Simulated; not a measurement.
# 1T-CaBr2 monolayer in a perpendicular field, part 2 of 2

Wanted: the out-of-plane response of the 1T-CaBr2 monolayer. A positive field points along +c.

Plane-wave DFT, PBE-D3(BJ), built-in PAW.

So far. Step 2 (Relaxing the slab): The lattice constant a goes from 4.270 to 4.212 Å.

## Step 3: Atoms held, field 0, start network

A sawtooth potential applies the field, turning back in the middle of the vacuum. With the dipole correction the typed value is the field outside the slab. The induced dipole is small, so the SCF threshold is tight.

The cell differs from the one that the last finished run ended in (c 37.024 → 21.162 Å).

Contents of input.yaml:

```yaml
crystal:
  lattice:
    - [4.2118061228, 0.0, 0.0]
    - [-2.1059030614, 3.6475310981, 0.0]
    - [0.0, 0.0, 21.1618362831]
  atoms:
    - { symbol: Br, position: [0.6666666667, 0.3333333333, 0.4252939055] }
    - { symbol: Ca, position: [0.0, 0.0, 0.5] }
    - { symbol: Br, position: [0.3333333333, 0.6666666667, 0.5747060945] }
kpoints:
  mp_grid: { grid: [12, 12, 1] }
  band_path:
    path: [[0, 0, 0], [0.5, 0, 0], [0.33333333, 0.33333333, 0], [0, 0, 0]]
    npoints: 16
hamiltonian:
  xc: pbe
  dispersion: d3bj
scf:
  occupations: { method: fermi_dirac, width: 0.02585 }
  convergence: { dr2_threshold: 1.0e-10 }
efield:
  axis: 3
  dipole_correction: true
  ramp_position: 0.97
  ramp_width: 0.06
  amplitude: 0
output:
  dos: { projected: true, e_range: [-6, 5] }
  write_potential: true
  write_density: true
  volumetric_format: npy
  elf: true
```

Started as:

```
> dft run input.yaml --threads 2 --pin off --max-ram 3072MiB --backend cpu --events-out ev --progress --plain --runs-dir out
```

Numbers of over 12 decimals in the logs are rounded to 6 here.

What it wrote:

```text
[...]
Crystal: 3 atoms, lattice volume = 325.103 Å³
Basis set: ecut = 420 eV, 6293 PW (Γ)
Bands: 16, of which v1, the nominal top of the filled ones, is band 12 counted from 1 (11 counted from 0)
Symmetry: 6 space group operations
k-points: 19 of 144 (time reversal used)
[...]
SCF iter   1: F=—  HF=-7389.936256 eV  |F-HF|=—  |Δ(HF+E_count)|=         —  Δρ=3.46e-4  dr2=1.63e-3  ethr=1.77e-3  p=0.000 e·Å  D=1.33e-14 V/Å  ΔV_dip=-0.00 eV  dr2_dipole=3.94e-12  V_vac-E_F(+/−)=5.02/5.02 eV  ⟨swp⟩=15.2  Hψ=3060  notcnv=0
efield: sawtooth ramp at fractional position 0.9700 (set: `efield.ramp_position`, or a place that a band, a saddle search or an elastic batch's reference lends), width 0.0600; the density the first Hamiltonian is built on has a dipole p = 0.000 e·Å; the dipole correction subtracts the counter field D = 1.33e-14 V/Å, which shifts the + side's vacuum level by -0.00 eV against the − side's; the planar-averaged density in the ramp window peaks in size at 5.2e-6 e/Å³
[...]
SCF iter   2: F=—  HF=-7389.938821 eV  |F-HF|=—  |Δ(HF+E_count)|=   2.56e-3  Δρ=4.23e-4  dr2=1.82e-3  ethr=6.80e-6  p=-0.000 e·Å  D=-1.17e-6 V/Å  ΔV_dip=0.00 eV  dr2_dipole=2.20e-10  V_vac-E_F(+/−)=5.09/5.09 eV  ⟨swp⟩=2.4  Hψ=752  notcnv=0
[...]
SCF iter  10: F=-7389.938409 eV  HF=-7389.938409 eV  |F-HF|=1.09e-11  |Δ(HF+E_count)|=  2.91e-11  Δρ=2.06e-8  dr2=1.48e-12  ethr=1.00e-12  p=0.000 e·Å  D=5.46e-8 V/Å  ΔV_dip=-0.00 eV  dr2_dipole=3.45e-14  V_vac-E_F(+/−)=5.10/5.10 eV  ⟨swp⟩=2.2  Hψ=633  notcnv=0
SCF 1 converged in 10 iterations: F = -7389.938409 eV  dr2 = 1.48e-12
[...]
NSCF: frozen V_eff on 49 k-points
efield: sawtooth ramp at fractional position 0.9700 (kept from the solve that this one continues, or follows in the run), width 0.0600; the density the first Hamiltonian is built on has a dipole p = 0.000 e·Å; the dipole correction subtracts the counter field D = 5.46e-8 V/Å, which shifts the + side's vacuum level by -0.00 eV against the − side's; the planar-averaged density in the ramp window peaks in size at 6.4e-8 e/Å³
WARN: The output density's exchange-correlation potential varies sharply where the density is thin. Do not read a vacuum level from v_tot or v_xc, or from such a field of the output density. On a cell that repeats whose density bears no net charge and no dipole along the vacuum's axis use v_es (v_loc + v_h of the components); under efield.dipole_correction with no amplitude use v_es + v_field, which holds any externa [...]
SCF converged after 10 iterations
Free energy (F): -7389.938409 eV
[...]
Internal energy: -7389.938409 eV  (E = F + TS)
E sigma→0 (E₀):  -7389.938409 eV
Fermi energy:    -2.264951 eV
Dipole field:    D = -0.000000 V/Å  (p = -0.000000 e·Å, saw-weighted, corrected)
Work function:   Φ+ = 5.1031 eV   Φ− = 5.1031 eV
Levels:          The Fermi level and band energies are counted from a zero that moves with the ramp; work functions are not
[...]
--- Band table (eV; the first three rows and the last of 19) ---
  k-point 0: bands = [... 8 lower, -5.4478, -4.9426, -4.7446, -4.7446, 0.6031, 1.0004, 1.0004, 1.3664]
  k-point 1: bands = [... 8 lower, -5.4474, -4.8916, -4.8765, -4.7827, 0.7755, 0.9633, 1.0750, 1.3800]
  k-point 2: bands = [... 8 lower, -5.4458, -5.2268, -4.8840, -4.8142, 0.7173, 1.2755, 1.3585, 1.4361]
  k-point 18: bands = [... 8 lower, -6.1599, -5.5343, -5.2962, -5.2962, 1.3140, 1.4494, 1.4494, 2.5381]
```

Wall time 12 s (2 threads of Arm Neoverse V1, shared host); peak memory 0.48 GiB.

Numbers from this step:

| Property | Result |
| --- | --- |
| dipole along the normal | -2.54e-7 e·Å |
| gap along the path | 4.955 eV |
| smallest direct gap along the path | 5.331 eV |
| ionisation energy, upper face | 7.583 eV |
| electron affinity, upper face | 2.628 eV |
| gap, the smaller of path and mesh | 4.955 eV |

Running mean over a fixed 2.8 Å (it still follows the layers) of the planar mean; the ramp of the sawtooth is left out. The electron's electrostatic potential energy less the Fermi level by z:

```tsv
z (Å)	electron's electrostatic potential energy less the Fermi level (eV)
3.0	5.10
3.5	5.10
4.0	5.10
4.5	5.10
5.0	5.10
5.5	5.10
6.0	5.08
6.5	4.97
7.0	4.46
7.5	2.79
8.0	0.642
8.5	-0.953
9.0	-2.69
9.5	-4.64
10.0	-5.31
10.5	-5.04
11.0	-5.21
11.5	-5.06
12.0	-3.36
12.5	-1.44
13.0	0.0533
13.5	2.08
14.0	4.05
14.5	4.89
15.0	5.06
15.5	5.09
16.0	5.10
16.5	5.10
17.0	5.10
17.5	5.10
18.0	5.10
```

The density of states has structure finer than the step of the table below, so its rows give means over 0.25 eV, whole bins alone (the curve runs from -6 to 3.32 eV). Peaks (eV: height): -4.070: 11.0, -3.900: 20.3, -3.190: 31.9, -2.970: 11.5, -2.610: 13.2, -2.550: 17.8, 3.040: 6.19.

Table of density of states by energy, zero at the Fermi level of the run, which the smearing sets inside the gap; means over each step:

```tsv
energy (eV)	density of states (states/eV a cell)
-4.75	0
-4.50	0.727
-4.25	4.51
-4.00	7.43
-3.75	2.94
-3.50	2.39
-3.25	12.9
-3.00	8.68
-2.75	5.84
-2.50	4.17
-2.25	0
-2.00	0
-1.75	0
-1.50	0
-1.25	0
-1.00	0
-0.75	0
-0.50	0
-0.25	0
0.00	0
0.25	0
0.50	0
0.75	0
1.00	0
1.25	0
1.50	0
1.75	0
2.00	0
2.25	0
2.50	1.02
2.75	2.25
3.00	3.57
```

Projected DOS per atom over height of the atomic layer and energy from the Fermi level. Layers: Br Ca Br from below.

Ten even steps from '0' (0.00 states/eV) to '9' (5.01 states/eV), each cell a mean:
```
000
000
000
000
000
000
000
000
000
000
000
000
000
101
606
909
202
505
000
000
000
000
```
Columns: height of the atomic layer (Å) from 9 to 12.2; rows upwards: energy from the Fermi level (eV) from -5.96 to 3.31.

Electronic bands along the path, in eV, zero at the Fermi level of the run, which the smearing sets inside the gap:

```tsv
point	band 9	band 10	band 11	band 12	band 13	band 14	band 15	band 16
Γ	-3.18	-2.68	-2.48	-2.48	2.87	3.27	3.27	3.63
halfway	-3.26	-3.18	-2.75	-2.58	2.80	3.80	3.81	3.97
M	-3.12	-3.05	-3.05	-3.02	2.48	4.22	4.35	4.85
halfway	-3.42	-3.20	-3.04	-3.00	2.88	4.04	4.05	4.71
K	-3.89	-3.27	-3.03	-3.03	3.58	3.71	3.71	4.80
halfway	-3.32	-3.26	-2.88	-2.61	3.11	3.32	4.14	4.20
Γ	-3.18	-2.68	-2.48	-2.48	2.87	3.27	3.27	3.63
```

Valence density in the ca plane at fractional y = 0.000, with atoms of Ca within 0.2 Å of it. It is the smooth field of the valence electrons, not physical close to the nuclei.

Ten steps, logarithmic in the rise over the least value, from '0' (0.0 e/Å³) to '9' (6.5 e/Å³), each cell a mean:
```
00000000000000000000025899731000000000000000
00000000000000000000113677421100000000000000
00000000000000000011112233221110000000000000
00000000000000000012222111222221000000000000
00000000000000000123332111223321000000000000
00000000000000000123332111233321000000000000
00000000000000000122322111223321000000000000
00000000000000000012222222222211000000000000
00000000000000000001112455321100000000000000
00000000000000000000024788631000000000000000
00000000000000000000026999741000000000000000
```
Columns run along c (16.0 Å, from fractional 0.08 to 0.84 of the cell), rows up along a (4.2 Å). Atoms in or near the plane, at fractional coordinates: Ca at (0.50, 0.00).

ELF in the ca plane at fractional y = 0.000, with atoms of Ca within 0.2 Å of it. It is the smooth field of the valence electrons, not physical close to the nuclei.

Ten even steps from '0' (0.00) to '9' (0.85), each cell a mean:
```
00000000000000000000017999930000000000000000
00000000000000000001003899510110000000000000
00000000000000000234420132014542100000000000
00000000000000012467874100268875310000000000
00000000000000013678986301588887421000000000
00000000000000024688987301589987521000000000
00000000000000013578885201478886420000000000
00000000000000001356652000136664210000000000
00000000000000000112211476201221000000000000
00000000000000000000005999820000000000000000
00000000000000000000018999940000000000000000
```
Columns run along c (16.0 Å, from fractional 0.08 to 0.84 of the cell), rows up along a (4.2 Å). Atoms in or near the plane, at fractional coordinates: Ca at (0.50, 0.00).

Electrostatic potential energy in the ca plane at fractional y = 0.000, with atoms of Ca within 0.2 Å of it. With pseudopotentials it is smooth inside the atoms' cores, unlike the true potential.

Ten even steps from '0' (-24 eV) to '9' (3 eV), each cell a mean:
```
99999999999999999999861000047899999999999999
99999999999999999999874100268999999999999999
99999999999999999999887545678999999999999999
99999999999999999999888877888899999999999999
99999999999999999998888888888889999999999999
99999999999999999998888888888889999999999999
99999999999999999998888888888899999999999999
99999999999999999999887766788999999999999999
99999999999999999999876312578999999999999999
99999999999999999999863000157899999999999999
99999999999999999999861000047899999999999999
```
Columns run along c (16.0 Å, from fractional 0.08 to 0.84 of the cell; values clipped at the 3rd and 97th percentile), rows up along a (4.2 Å). Atoms in or near the plane, at fractional coordinates: Ca at (0.50, 0.00).

The gap is 4.95 eV, with the valence edge 7.58 eV and the conduction edge 2.63 eV under the upper vacuum level.

## Step 4: Atoms held, field 0.1 V/Å

input.yaml, as its differences from that of step 3:

```diff
@@ -23,7 +23,6 @@
   dipole_correction: true
-  ramp_position: 0.97
-  ramp_width: 0.06
-  amplitude: 0
+  ramp_position: 0.948
+  ramp_width: 0.104
+  amplitude: 0.1
 output:
-  dos: { projected: true, e_range: [-6, 5] }
   write_potential: true
@@ -31,2 +30 @@
   volumetric_format: npy
-  elf: true
```

What it wrote:

```text
[...]
Crystal: 3 atoms, lattice volume = 325.103 Å³
Basis set: ecut = 420 eV, 6293 PW (Γ)
Bands: 16, of which v1, the nominal top of the filled ones, is band 12 counted from 1 (11 counted from 0)
Symmetry: 6 space group operations
k-points: 19 of 144 (time reversal used)
[...]
--- Band table (eV; the first three rows and the last of 19) ---
  k-point 0: bands = [... 8 lower, -5.4500, -4.9421, -4.7432, -4.7432, 0.5979, 1.0001, 1.0001, 1.3589]
  k-point 1: bands = [... 8 lower, -5.4497, -4.8928, -4.8734, -4.7813, 0.7705, 0.9617, 1.0747, 1.3726]
  k-point 2: bands = [... 8 lower, -5.4484, -5.2249, -4.8821, -4.8137, 0.7165, 1.2751, 1.3507, 1.4260]
  k-point 18: bands = [... 8 lower, -6.1366, -5.5328, -5.3234, -5.2682, 1.3135, 1.4482, 1.4499, 2.5322]
[key lines of the parts left out:]
SCF converged after 10 iterations
Free energy (F): -7389.940226 eV
Fermi energy:    -2.264631 eV
Dipole field:    D = 0.020232 V/Å  (p = 0.036350 e·Å, saw-weighted, corrected)
```

Elapsed: 12 s, on 2 threads; peak memory 0.46 GiB; 23 s of CPU time.

The dipole is 0.0363 e·Å, and the gap 4.953 eV.

## Step 5: Atoms held, field -0.1 V/Å

input.yaml, as its differences from that of step 4:

```diff
@@ -25,3 +25,3 @@
   ramp_width: 0.104
-  amplitude: 0.1
+  amplitude: -0.1
 output:
```

What it wrote:

```text
[...]
Crystal: 3 atoms, lattice volume = 325.103 Å³
Basis set: ecut = 420 eV, 6293 PW (Γ)
Bands: 16, of which v1, the nominal top of the filled ones, is band 12 counted from 1 (11 counted from 0)
Symmetry: 6 space group operations
k-points: 19 of 144 (time reversal used)
[...]
--- Band table (eV; the first three rows and the last of 19) ---
  k-point 0: bands = [... 8 lower, -5.4500, -4.9421, -4.7432, -4.7432, 0.5979, 1.0001, 1.0001, 1.3589]
  k-point 1: bands = [... 8 lower, -5.4497, -4.8928, -4.8734, -4.7813, 0.7705, 0.9617, 1.0747, 1.3726]
  k-point 2: bands = [... 8 lower, -5.4484, -5.2249, -4.8821, -4.8137, 0.7165, 1.2751, 1.3507, 1.4260]
  k-point 18: bands = [... 8 lower, -6.1366, -5.5328, -5.3234, -5.2682, 1.3135, 1.4482, 1.4499, 2.5322]
[key lines of the parts left out:]
SCF converged after 10 iterations
Free energy (F): -7389.940226 eV
Fermi energy:    -2.264631 eV
Dipole field:    D = -0.020232 V/Å  (p = -0.036350 e·Å, saw-weighted, corrected)
```

The job ended after 12 s (2 threads; peak memory 0.46 GiB).

The dipole is -0.0363 e·Å, and the gap 4.953 eV.

## Step 6: Response, atoms held

This step: plane-wave DFT, PBE-D3(BJ), built-in PAW; response to a field along the normal, atoms held.

The dipoles give the slope, and the difference of two potentials shows where the field is screened.

This step gave:

```yaml
equivalent_conductor_thickness_p_eps_0ae: 4.282 Å
distance_between_the_outer_atoms: 3.162 Å
```

Dipole of the cell against applied field:

```tsv
applied field (V/Å)	dipole of the cell (e·Å)
-0.1000	-0.0363
0.0000	-2.5e-7
0.1000	0.0363
```

Local field over the applied field, running mean. From the potentials at -0.1 and 0.1 V/Å; running mean over 2.5 Å. The local field over applied field by z:

```tsv
z (Å)	local field over applied field
4.5	0.999
5.0	0.998
5.5	0.993
6.0	0.979
6.5	0.938
7.0	0.849
7.5	0.709
8.0	0.550
8.5	0.400
9.0	0.294
9.5	0.251
10.0	0.252
10.5	0.255
11.0	0.254
11.5	0.249
12.0	0.273
12.5	0.359
13.0	0.499
13.5	0.658
14.0	0.808
14.5	0.916
15.0	0.970
15.5	0.990
16.0	0.997
16.5	0.999
17.0	1.000
```

Electrons, planar mean, per unit field. The induced electron density by z:

```tsv
z (Å)	induced electron density (e/Å³ per V/Å)
4.11	6.9e-7
4.56	2.2e-6
5.00	7.1e-6
5.44	2.2e-5
5.88	6.7e-5
6.32	1.9e-4
6.76	5.0e-4
7.20	0.00123
7.64	0.00252
8.08	0.00342
8.52	0.00195
8.96	5.9e-4
9.41	-1.9e-4
9.85	-0.00138
10.29	-7.6e-4
10.87	7.6e-4
11.32	0.00138
11.76	1.9e-4
12.20	-5.9e-4
12.64	-0.00195
13.08	-0.00342
13.52	-0.00252
13.96	-0.00123
14.40	-5.0e-4
14.84	-1.9e-4
15.28	-6.7e-5
15.72	-2.2e-5
16.17	-7.1e-6
16.61	-2.2e-6
17.05	-6.9e-7
```

The smaller of the gaps on the path and on the k-mesh, counted as 0 under 0.03 eV; in a wide-gap layer a fall can come from a state in the tilted vacuum. The gap stays at 4.95 eV for applied field from -0.1 to 0.1 V/Å.

By hand: between -0.1 and 0.1 V/Å the dipole changes by 0.07270 e·Å, a slope of 0.3635 e·Å²/V. A perfect conductor of thickness t has p = ε₀AEt, so t = 180.95 × 0.3635 / 15.363 = 4.28 Å (e/ε₀ = 180.95 V·Å, A in Å²).

The induced dipole is that of a conductor 4.28 Å thick.

## Step 7: Results

| Item | Value |
| --- | --- |
| gap without field | 4.95 eV |
| ionisation energy, upper face | 7.58 eV |
| electron affinity, upper face | 2.63 eV |
| equivalent conductor thickness, atoms held | 4.28 Å |

**Reading.** The induced dipole equals that of a perfect conductor 4.28 Å thick, while the outer atoms lie 3.16 Å apart; an out-of-plane ε follows only once a thickness t is chosen, by 1 − 1/ε = 4.28 Å / t. The gap stays within 0.01 eV of 4.95 eV over the fields run, up to 0.1 V/Å in size. Semilocal functionals give gaps that are too small, and excitons are not included. Spin-orbit coupling is left out.

[Logs are printed without paths, hosts, clocks, repeated set-up lines and the standing remarks that a program may print on its own settings, such as how far it seeks lower states.]

[Hosts, paths, dates, database ids (printed as entryN), source tags and the programs' standing remarks are cut or masked in the printed files.]

[Maps of the electrostatic potential energy from the program leave out the sawtooth potential of an applied field or a dipole correction, so their vacuum need not be flat; planar profiles and work functions include it.]
